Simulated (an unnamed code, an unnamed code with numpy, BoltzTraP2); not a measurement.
# GaBAs2 (invented, CuAu-ordered zincblende type): deformation potentials from strained cells, part 2 of 2

What does a small strain do to the gap and valleys of GaBAs2 (invented, CuAu-ordered zincblende type)? The cell was relaxed beforehand at this level; its volume lies 5.1 % over that of the starting entry.

unnamed code; DFT PBE, scalar-relativistic, plane waves, PAW.

So far. Step 5 (Strained cell: uniform, -0.5 %): The pressure is 1.35 GPa.

### Step 9. Strained cell: along z, -0.5 %

The opposite sign, so that central differences cancel the even orders.

The cell differs from the one that the last finished run ended in (c 5.447 → 5.393 Å).

The input, input.yaml:

```yaml
crystal:
  lattice:
    - [3.687315644, 0.0, 0.0]
    - [0.0, 3.687315644, 0.0]
    - [0.0, 0.0, 5.3928893312]
  atoms:
    - { symbol: B, position: [0.0, 0.0, 0.0] }
    - { symbol: Ga, position: [0.5, 0.5, 0.5] }
    - { symbol: As, position: [0.0, 0.5, 0.2119998482] }
    - { symbol: As, position: [0.5, 0.0, 0.7880001518] }
kpoints:
  mp_grid: { grid: [8, 8, 6] }
hamiltonian:
  xc: pbe
scf:
  occupations: { method: gaussian, width: 0.01 }
  n_extra_bands: 8
output:
  forces: true
  stress: true
  eigenvalues: true
  eigenstates:
    kpoints:
      - [0.5, 0.5, 0.0]
      - [0.0, 0.5, 0.5]
      - [0.5, 0.0, 0.5]
      - [0.0, 0.0, 0.0]
      - [0.0, 0.0, 0.0]
  write_potential: true
  volumetric_format: npy
relax:
  adjacent_minimum: "off"
  f_tol: 0.002
  max_steps: 30
```

The run is started by

```sh
> dft run input.yaml --threads 2 --pin off --max-ram 5120MiB --backend cpu --events-out ev --progress --plain --runs-dir out
```

Numbers of over 12 decimals in the logs are rounded to 6 here.

What it wrote:

```text
[...]
Crystal: 4 atoms, lattice volume = 73.323 Å³
Basis set: ecut = 420 eV, 1443 PW (Γ), exchange–correlation on 50×50×80 points (8 copies of the dense FFT grid, shifted against one another)
Bands: 31, of which v1, the nominal top of the filled ones, is band 23 counted from 1 (22 counted from 0)
Symmetry: 8 space group operations
[...]
k-point 59: bands = [... 19 lower, 4.7847, 4.9801, 5.1584, 5.1584, 13.9050, 13.9050, 14.1152, 14.1748, ... 4 higher]
--- Relaxed structure (2 steps of the walk, 2 accepted, 0 SCFs on fresh bases) ---
  F+E_penalty+E_count = -13651.19101435 eV   max|allowed force component| = 4.451e-4 eV/Å
  atoms:
    - { symbol: B, position: [0, 0.0, 0] }
    - { symbol: Ga, position: [0.5, 0.5, 0.500000] }
    - { symbol: As, position: [0, 0.5, 0.212031] }
    - { symbol: As, position: [0.5, 0.0, 0.787969] }
[key lines of the parts left out:]
SCF converged after 4 iterations
Free energy (F): -13651.191014 eV
Fermi energy:    9.799751 eV
P = ⅓ Tr σ = 0.4596 GPa (4.596 kbar)
```

It took 6.3 s on 2 threads of Intel Xeon 6975P-C (Granite Rapids), shared host; peak memory 0.48 GiB; 12 s of CPU time.

From the run's Fermi level; bands 1 to 23 are filled. Levels at the listed points:

```csv
k1,k2,k3,band 21 (eV),band 22 (eV),band 23 (eV),band 24 (eV),band 25 (eV),band 26 (eV)
0.5,0.5,0,-3.906,-3.906,-3.392,0.2267,0.7546,0.7546
0,0.5,0.5,-2.108,-2.088,-0.9986,0.3745,0.9342,3.089
0.5,0,0.5,-2.108,-2.088,-0.9986,0.3745,0.9342,3.089
0,0,0,-0.7985,-0.2268,-0.2268,0.4216,0.4685,1.726
0,0,0,-0.7985,-0.2268,-0.2268,0.4216,0.4685,1.726
```

### Step 10. Deformation potentials

Levels of different cells share no zero. Differences between bands need none; single edges are taken against the potential at the nuclei and a deep semicore band.

This step: DFT PBE, scalar-relativistic, plane waves, PAW (unnamed code with numpy post-processing).

This step gave:

- modulus for uniform scaling (Voigt): 87.2 GPa
- conduction volume potential: -0.25 eV, from the deepest semicore band
- valence volume potential: -1.772 eV, from the deepest semicore band
- longitudinal constants: 178.7, 178.7, 168.8 GPa, along x, y and z of the run's Cartesian frame, ions relaxed
- effective acoustic potentials: 3.38, 4.15 eV, electrons and holes, as the scattering model takes them: the volume part, with a shear part where a uniaxial potential or b and d were obtained; below cubic symmetry the r.m.s. over the strain directions that were run, each counted once
- bulk modulus: 87 GPa
- volume deformation potential of the gap: 1.523 eV, dE_gap/dlnV
- pressure coefficient of the gap: -22.2 meV/GPa

Central differences at +-0.005; hydro per unit volume strain; mean over a degenerate set; potential at the nuclei: smooth potential under a Gaussian of 0.2 Å, mean over atoms; neither reference gives absolute potentials. Deformation, by row:

```csv
strain,band,point,kx (Å⁻¹),ky (Å⁻¹),kz (Å⁻¹),"dE/d(strain), from the electrostatic potential at the nuclei (eV)",the same from the deepest semicore band (eV),lowest branch less the mean (eV),highest branch less the mean (eV)
hydro,conduction,M,-0.852,-0.852,0,0.317,-0.25,-,-
hydro,conduction,R,0,-0.852,-0.58,-3.617,-4.184,-,-
hydro,conduction,Γ,0,0,0,-4.082,-4.648,-,-
hydro,valence,Γ,0,0,0,-1.206,-1.772,0,0
xx,conduction,M,-0.852,-0.852,0,2.391,1.788,-,-
xx,conduction,R,0,-0.852,-0.58,-10.21,-10.82,-,-
xx,conduction,R,-0.852,0,-0.58,1.653,1.049,-,-
xx,conduction,Γ,0,0,0,-4.979,-5.582,-,-
xx,valence,Γ,0,0,0,-2.642,-3.246,-4.726,4.726
zz,conduction,M,-0.852,-0.852,0,-3.997,-4.437,-,-
zz,conduction,R,0,-0.852,-0.58,-2.301,-2.741,-,-
zz,conduction,Γ,0,0,0,-1.037,-1.477,-,-
zz,valence,Γ,0,0,0,1.692,1.252,0,0
```

One per cent more volume, by uniform scaling, moves the gap of 0.42 eV by +15 meV.

### Step 11. Outcome

| Property | Result |
| --- | --- |
| modulus for uniform scaling (Voigt) | 87.2 GPa |
| conduction volume potential | -0.25 eV, from the deepest semicore band |
| valence volume potential | -1.772 eV, from the deepest semicore band |
| longitudinal constants | 178.7, 178.7, 168.8 GPa, along x, y and z of the run's Cartesian frame, ions relaxed |
| effective acoustic potentials | 3.38, 4.15 eV, electrons and holes, as the scattering model takes them: the volume part, with a shear part where a uniaxial potential or b and d were obtained; below cubic symmetry the r.m.s. over the strain directions that were run, each counted once |
| bulk modulus | 87 GPa |
| volume deformation potential of the gap | 1.523 eV, dE_gap/dlnV |
| pressure coefficient of the gap | -22.2 meV/GPa |

**Reading.** The gap changes by 1.52 eV per unit of uniform volume strain, and by -22 meV per GPa of hydrostatic pressure. Uniform shrinking of the cell narrows the gap. Pressure strains the axes unevenly, so the pressure coefficient follows from the strain along each axis and is not the volume potential over the bulk modulus. Differences between bands need no reference. Shifts of a single edge depend on the reference, and neither one used here is absolute. The order of the valleys is fragile: by their volume potentials in PBE the R valley drops below the M valley at a volume change of about +4.0 %. Spin–orbit coupling is left out, which can shift and split bands of the heavier elements. The structure was built on a prototype and is not known to exist; its stability against other structures was not tested. Below cubic symmetry pressure strains the axes unequally, so the pressure coefficient is built from the potentials along the axes and differs from −a/B.

[Launcher and loader lines and one remark on files are left out of these logs.]

[Logs are printed without paths, hosts, clocks, repeated set-up lines and the standing remarks that a program may print on its own settings, such as how far it seeks lower states.]

[Hosts, paths, dates, database ids (printed as entryN), source tags and the programs' standing remarks are cut or masked in the printed files.]
